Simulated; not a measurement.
# From HSE06 to G0W0: Ge3H (hydrogen-terminated (111) film, 6 layers)

Wanted: the gap of Ge3H (hydrogen-terminated (111) film, 6 layers) with a many-body correction, and the time that it takes.

Program: the unnamed code. Level of theory: HSE06, then G0W0 on it, plane waves, PAW. Results are calculated unless marked as measured.

## 1. The starting structure

The cell holds 8 atoms: 6 Ge and 2 H. Cell: a = 4.001 Å, b = 4.001 Å, c = 43.900 Å, α = 90.0°, β = 90.0°, γ = 120.0°. It derives from Ge. Vacuum lies along c.

The structure was relaxed with PBEsol (ions only). The runs that relaxed it are not among those shown. The Coulomb interaction is cut off across the vacuum.

The logs state that the PAW files were generated under PBE.

## 2. HSE06 levels on the mesh and at listed points

HSE06 mixes in a quarter of exact exchange at short range.

This step: DFT, HSE06, plane waves, PAW; PAW set soft_1.

input.yaml

```yaml
crystal:
  lattice:
    - [4.000810168, 0.0, 0.0]
    - [-2.000405084, 3.4648032412, 0.0]
    - [0.0, 0.0, 43.9]
  atoms:
    - { symbol: Ge, position: [0.3333333333, 0.6666666667, 0.4172375735] }
    - { symbol: Ge, position: [0.0, 0.0, 0.4350418714] }
    - { symbol: Ge, position: [0.0, 0.0, 0.4906877704] }
    - { symbol: Ge, position: [0.6666666667, 0.3333333333, 0.5093122296] }
    - { symbol: Ge, position: [0.6666666667, 0.3333333333, 0.5649581286] }
    - { symbol: Ge, position: [0.3333333333, 0.6666666667, 0.5827624265] }
    - { symbol: H, position: [0.3333333333, 0.6666666667, 0.3818705692] }
    - { symbol: H, position: [0.3333333333, 0.6666666667, 0.6181294308] }
  periodic: [true, true, false]
kpoints:
  mp_grid: { grid: [6, 6, 1] }
  band_path:
    path: [[0.0, 0.0, 0.0], [0.5, 0.0, 0.0], [0.3333333333, 0.3333333333, 0.0]]
    npoints: 1
hamiltonian:
  xc: hse06
  pseudopotentials: { kind: paw, paw: { folder: soft_1 } }
scf:
  occupations: { method: fixed }
  n_extra_bands: 6
output:
  eigenvalues: true
```

Command:

```bash
> dft run input.yaml --threads 3 --pin off --max-ram 92160MiB --backend cuda --events-out ev --progress --plain --runs-dir out --devices 1 --max-vram 13GiB
```

Numbers of over 12 decimals in the logs are rounded to 6 here.

The log of the run:

```text
scf.n_extra_bands = 6 over 43 filled bands (N_el = 86.0): the run solves 49 bands
GPUs: using 1 of 1 available (devices: 1).
Engine: dft, x86_64-unknown-linux-gnu
Pseudopotentials: kind: paw
Pseudopotential: Ge, paw, valence charge 14, recommended cutoff 420 eV (normal), soft_1/Ge.paw
Pseudopotential: H, paw, valence charge 1, recommended cutoff 420 eV (normal), soft_1/H.paw
Functional definition: HSE06
  parameter a = 0.25
  parameter omega = 0.11/bohr
  exchange = pbe_x - a*pbe_x_sr(omega) + a*exact_x_sr(omega)
  correlation = pbe_c
davidson cushion auto → on  (no smearing: the cushion is to keep the highest requested band from converging to the state above it; pin scf.eigensolver.cushion to override)
device memory: the entry about to start is reckoned to put 4.7 GiB on a device that reports 49.6 GiB free (of which the cap on the GPU budget leaves the run 13.0 GiB)
GPU FFT provider: cuFFT
GPU libraries: cuBLAS 13.8.2, cuFFT 12.4.0, cuSOLVER 12.3.4
Crystal: 8 atoms, lattice volume = 608.543 Å³
Basis set: ecut = 420 eV, 11979 PW (Γ)
Bands: 49, of which v1, the nominal top of the filled ones, is band 43 counted from 1 (42 counted from 0)
Symmetry: 12 space group operations
Space group: P-3m1 (ITA 164), of the structure as read, at distance tolerance 8.5e-5 Å
k-points: 7 of 36
Non-local potential: Ge, projectors of the file, l = 0: 2, l = 1: 2, l = 2: 3, l = 3: 1
Non-local potential: H, projectors of the file, l = 0: 2, l = 1: 1
PAW form: soft (Blöchl's): semilocal exchange-correlation on the pseudo side does not see the compensation charge
PAW frozen core: Ge, regenerated for the run's functional, and the local potential with it (the file was generated under x = pbe(κ = 0.804, μ = 0.219515), c = pbe(β = 0.066725))
PAW one-centre angular grid: Ge, 590 points (default); XC on 64 Gauss nodes
PAW one-centre angular grid: H, 110 points (default); XC on 64 Gauss nodes
Initial density: superposition of atomic densities (neutral atoms: chi_scale 0, normalization atom)
Initial wavefunctions: pseudopotential atomic-orbital guess
GPU buffer pool allocated for 218700 grid points (all kernels)
GPU transforms: local potential and band sums: pruned to the plane-wave sphere, on 27×27×300
Functional: x = pbe(κ = 0.804, μ = 0.219515), c = pbe(β = 0.066725), warm-up for x = pbe(κ = 0.804, μ = 0.219515) + 0.25 (exact − pbe) at short range (hse, ω = 0.207870 Å⁻¹), c = pbe(β = 0.066725); HSE06 as pw.x's `hse` composes it (authors' and Libxc's form: `xc: wpbeh`)
iter 1 solved again at ethr=2.98e-3 eV; its pass at ethr=1.00e-1 eV (dr2=2.56e0 eV) is discarded
SCF iter   1: F=—  HF=-25801.645492 eV  |F-HF|=—  |Δ(HF+E_count)|=         —  Δρ=2.34e-2  dr2=2.73e0  ethr=2.98e-3  ⟨swp⟩=6.1  Hψ=1893  notcnv=0
preconditioner: auto → none  [insulator: Δε(μ)=0.577 eV  Ē_g=21.453 eV  n_scr=92 (ndim 8)  ℏωp=14.0 eV  f_vac=0.721]
SCF iter   2: F=—  HF=-25801.137872 eV  |F-HF|=—  |Δ(HF+E_count)|=   5.08e-1  Δρ=1.00e-2  dr2=5.46e-1  ethr=2.98e-3  ⟨swp⟩=3.0  Hψ=783  notcnv=0
SCF iter   3: F=—  HF=-25801.429106 eV  |F-HF|=—  |Δ(HF+E_count)|=   2.91e-1  Δρ=5.50e-3  dr2=2.24e0  ethr=6.34e-4  ⟨swp⟩=7.3  Hψ=1005  notcnv=0  defer=11  recentre
iter 4 solved again at ethr=1.38e-5 eV; its pass at ethr=6.34e-4 eV (dr2=1.18e-2 eV) is discarded
SCF iter   4: F=—  HF=-25801.074477 eV  |F-HF|=—  |Δ(HF+E_count)|=   3.55e-1  Δρ=1.69e-3  dr2=1.25e-2  ethr=1.38e-5  ⟨swp⟩=4.1  Hψ=1804  notcnv=0
SCF iter   5: F=—  HF=-25801.074403 eV  |F-HF|=—  |Δ(HF+E_count)|=   7.42e-5  Δρ=5.23e-4  dr2=8.78e-4  ethr=1.38e-5  ⟨swp⟩=4.0  Hψ=860  notcnv=0
SCF iter   6: F=—  HF=-25801.074501 eV  |F-HF|=—  |Δ(HF+E_count)|=   9.83e-5  Δρ=1.19e-4  dr2=6.46e-5  ethr=1.02e-6  ⟨swp⟩=3.7  Hψ=1106  notcnv=0
SCF iter   7: F=-25801.074501 eV  HF=-25801.074502 eV  |F-HF|=9.27e-7  |Δ(HF+E_count)|=   8.59e-7  Δρ=3.29e-5  dr2=3.34e-6  ethr=7.51e-8  ⟨swp⟩=4.0  Hψ=896  notcnv=0
SCF 1 stopped early in 7 iterations: F = -25801.074501 eV  dr2 = 3.34e-6
  greatest PAW one-centre occupation: 0.998 electrons in one spin orbital (limit 2), on the Ge atom at site 5 (counted from 0), in its partial waves of l = 2
device memory: the entry about to start is reckoned to put 5.6 GiB (of the 5.7 GiB reckoned in all, the device holds 0.1 GiB already) on a device that reports 40.8 GiB free (of which the cap on the GPU budget leaves the run 12.9 GiB)
GPU FFT provider: cuFFT
GPU libraries: cuBLAS 13.8.2, cuFFT 12.4.0, cuSOLVER 12.3.4
Initial density: handed on by an earlier stage of this run
Initial wavefunctions: those handed on with the density
GPU buffer pool allocated for 218700 grid points (all kernels)
GPU transforms: local potential and band sums: pruned to the plane-wave sphere, on 27×27×300
Functional: x = pbe(κ = 0.804, μ = 0.219515) + 0.25 (exact − pbe) at short range (hse, ω = 0.207870 Å⁻¹), c = pbe(β = 0.066725); HSE06 as pw.x's `hse` composes it (authors' and Libxc's form: `xc: wpbeh`)
Exchange kernel: α = 0.2500, screened, ω = 0.2079 Å⁻¹, Wigner–Seitz truncation, v(0) = 1046.7801 eV·Å³, q-mesh 6×6×1, nearest image of the exchange supercell L = 24.00 Å, pair-density grid 18×18×180, without the augmentation charges, whose exchange is taken in its separable form by FFT convolution over the k-point mesh (sized by the pseudopotential files, 24×24×300 at the most), smooth part of the exact exchange by density-matrix convolution in up to 9.27 GiB of GPU memory as planned if the GPU has room (build and FFT work areas not counted)
Frozen-core exchange: fock
SCF iter   1: F=—  HF=-25806.544141 eV  |F-HF|=—  |Δ(HF+E_count)|=         —  Δρ=4.38e-3  dr2=3.88e-2  ethr=3.88e-8  ⟨swp⟩=13.3  Hψ=2457  notcnv=0
preconditioner: auto → none  [insulator: Δε(μ)=1.118 eV  Ē_g=9.440 eV  n_scr=92 (ndim 8)  ℏωp=7.7 eV  f_vac=0.736]
SCF iter   2: F=—  HF=-25806.492244 eV  |F-HF|=—  |Δ(HF+E_count)|=   5.19e-2  Δρ=7.84e-4  dr2=4.28e-3  ethr=3.88e-8  ⟨swp⟩=6.7  Hψ=1829  notcnv=0
SCF iter   3: F=—  HF=-25806.521276 eV  |F-HF|=—  |Δ(HF+E_count)|=   2.90e-2  Δρ=6.92e-4  dr2=1.03e-3  ethr=3.88e-8  ⟨swp⟩=8.0  Hψ=1820  notcnv=0
SCF iter   4: F=—  HF=-25806.521005 eV  |F-HF|=—  |Δ(HF+E_count)|=   2.71e-4  Δρ=1.48e-4  dr2=1.37e-4  ethr=3.88e-8  ⟨swp⟩=4.0  Hψ=1388  notcnv=0
SCF iter   5: F=—  HF=-25806.521057 eV  |F-HF|=—  |Δ(HF+E_count)|=   5.16e-5  Δρ=2.34e-5  dr2=5.34e-5  ethr=3.88e-8  ⟨swp⟩=4.0  Hψ=934  notcnv=0
SCF iter   6: F=-25806.521541 eV  HF=-25806.521550 eV  |F-HF|=9.60e-6  |Δ(HF+E_count)|=   4.93e-4  Δρ=5.82e-5  dr2=1.01e-5  ethr=3.91e-9  ⟨swp⟩=7.6  Hψ=1569  notcnv=0  defer=4
SCF 2 stopped early in 6 iterations: F = -25806.521541 eV  dr2 = 1.01e-5
hybrid outer 1: dexx = +3.376e-2 eV, tail = 2.36e-4 eV
GPU FFT provider: cuFFT
GPU libraries: cuBLAS 13.8.2, cuFFT 12.4.0, cuSOLVER 12.3.4
GPU buffer pool allocated for 218700 grid points (all kernels)
GPU transforms: local potential and band sums: pruned to the plane-wave sphere, on 27×27×300
Exchange kernel: α = 0.2500, screened, ω = 0.2079 Å⁻¹, Wigner–Seitz truncation, v(0) = 1046.7801 eV·Å³, q-mesh 6×6×1, nearest image of the exchange supercell L = 24.00 Å, pair-density grid 18×18×180, without the augmentation charges, whose exchange is taken in its separable form by FFT convolution over the k-point mesh (sized by the pseudopotential files, 24×24×300 at the most), smooth part of the exact exchange by density-matrix convolution in up to 9.27 GiB of GPU memory as planned if the GPU has room (build and FFT work areas not counted)
Frozen-core exchange: fock
SCF iter   1: F=—  HF=-25806.522525 eV  |F-HF|=—  |Δ(HF+E_count)|=         —  Δρ=4.38e-5  dr2=5.68e-6  ethr=1.37e-6  ⟨swp⟩=3.7  Hψ=793  notcnv=0
preconditioner: auto → none  [insulator: Δε(μ)=1.191 eV  Ē_g=9.455 eV  n_scr=92 (ndim 8)  ℏωp=7.7 eV  f_vac=0.737]
iter 2 solved again at ethr=4.27e-10 eV; its pass at ethr=6.26e-9 eV (dr2=3.67e-7 eV) is discarded
SCF iter   2: F=—  HF=-25806.522526 eV  |F-HF|=—  |Δ(HF+E_count)|=   1.62e-6  Δρ=9.25e-6  dr2=7.51e-7  ethr=4.27e-10  ⟨swp⟩=2.1  Hψ=2028  notcnv=0
SCF iter   3: F=-25806.522529 eV  HF=-25806.522529 eV  |F-HF|=5.48e-8  |Δ(HF+E_count)|=   2.35e-6  Δρ=4.07e-6  dr2=7.30e-8  ethr=4.27e-10  ⟨swp⟩=6.1  Hψ=1259  notcnv=0  defer=2
SCF 3 converged in 3 iterations: F = -25806.522529 eV  dr2 = 7.30e-8
hybrid outer 2: dexx = +3.022e-6 eV, tail = 2.92e-7 eV, Δε = 6.01e-3 eV (about 3.53e-4 eV left of the loop's levels)
device memory: the entry about to start is reckoned to put 1.7 GiB on a device that reports 48.8 GiB free (of which the cap on the GPU budget leaves the run 13.0 GiB)
NSCF: frozen V_eff on 3 k-points
hybrid SCF converged: 2 outer / 9 inner (+7 warm-up), last move |dexx| = 3.02e-6 eV, tail = 2.92e-7 eV
Stability not checked: this state was not tested for a lower state beside it, because the functional holds exact exchange (a hybrid, or Hartree-Fock), whose exchange loop this test does not read (fock_operator; see scf.lower_state_search)
Free energy (F): -25806.522529 eV
Frozen-core exchange: fock
Harris-Foulkes:  -25806.522529 eV  (|F-HF|=5.48e-8)
Internal energy: -25806.522529 eV  (E = F + TS)
E sigma→0 (E₀):  -25806.522529 eV
Fermi energy:    -4.756963 eV
--- Per-component energies (eV) ---
  E_band       = -2216.698538
  E_kinetic    = 577.722731
  E_local      = -388186.882048  (includes V_loc(G=0)·N_el)
  E_nonlocal   = 1305.924150
  E_hartree    = 193247.404894
  E_xc         = -359.880338
  E_vxc        = -330.852895  (∫ρ·V_xc dr)
  E_exx        = -330.769719  (= α·E_x^exact, valence–valence)
  E_paw        = -11841.704469  (= ΣΔE_a)
  E_vpaw       = -1415.843863  (= ΣTr[D̂ρ^β])
  E_aug_tail   = -0.001716  (compensation charges beyond the density's cutoff)
  E_ewald      = 179783.856191
  E_core_change = -2.192205  (= ΣΔE_core)
  E_smearing   = -0.000000  (= −TS)
  E_closure    = -0.000000  (closes the sum)
  Σ components = -25806.522529   (vs F -25806.522529, Δ=7.28e-12)
--- Band table (eV; the first three rows and the last of 7) ---
  k-point 0: bands = [... 39 lower, -5.3650, -5.3650, -4.7570, -4.7570, -3.5649, -3.1836, -3.0426, -1.1494, ... 2 higher]
  k-point 1: bands = [... 39 lower, -6.4863, -6.0642, -5.9268, -5.2443, -2.2131, -2.1738, -2.0230, -1.0797, ... 2 higher]
  k-point 2: bands = [... 39 lower, -7.3277, -6.7362, -6.5919, -6.0153, -2.9250, -2.6592, -2.3697, -1.4443, ... 2 higher]
  k-point 6: bands = [... 39 lower, -8.9354, -8.2344, -7.3098, -7.3098, -1.5727, -1.5727, -1.4539, 0.4812, ... 2 higher]
  the weakly bound empty levels are not read free of the cell's end (exact_exchange)
```

The job ended after 53 s (1 × NVIDIA H100 80GB HBM3 (shared by 6 runs) with 3 threads of AMD EPYC 7R13 (Zen 3), shared host; peak memory 1.9 GiB).

Numbers from this step:

```
gap                             : 1.192 eV
valence top at                  : Γ
conduction bottom at            : Γ
least direct gap                : 1.192 eV
cell height                     : 43.90 Å
thickness between outer atoms   : 10.37 Å
ionisation potential (top face) : 4.757 eV
electron affinity (top face)    : 3.565 eV
exact-exchange fraction         : 0.25
```

Over mesh and listed points the gap is 1.192 eV, direct, at k = Γ.

[end of part 1 of 2]

[Paths, hosts, dates, memory and timing lines, banners, echoed tables and standing remarks are left out of the program output.]

[Logs are printed without paths, hosts, clocks, repeated set-up lines and the standing remarks that a program may print on its own settings, such as how far it seeks lower states.]

[Runs of the session that timed out or met a known fault of the program may be left out.]

[Cells called generated may have been cut or substituted from an entry of the Crystallography Open Database or the Materials Project.]

[Hosts, paths, dates, database ids (printed as entryN), source tags and the programs' standing remarks are cut or masked in the printed files.]
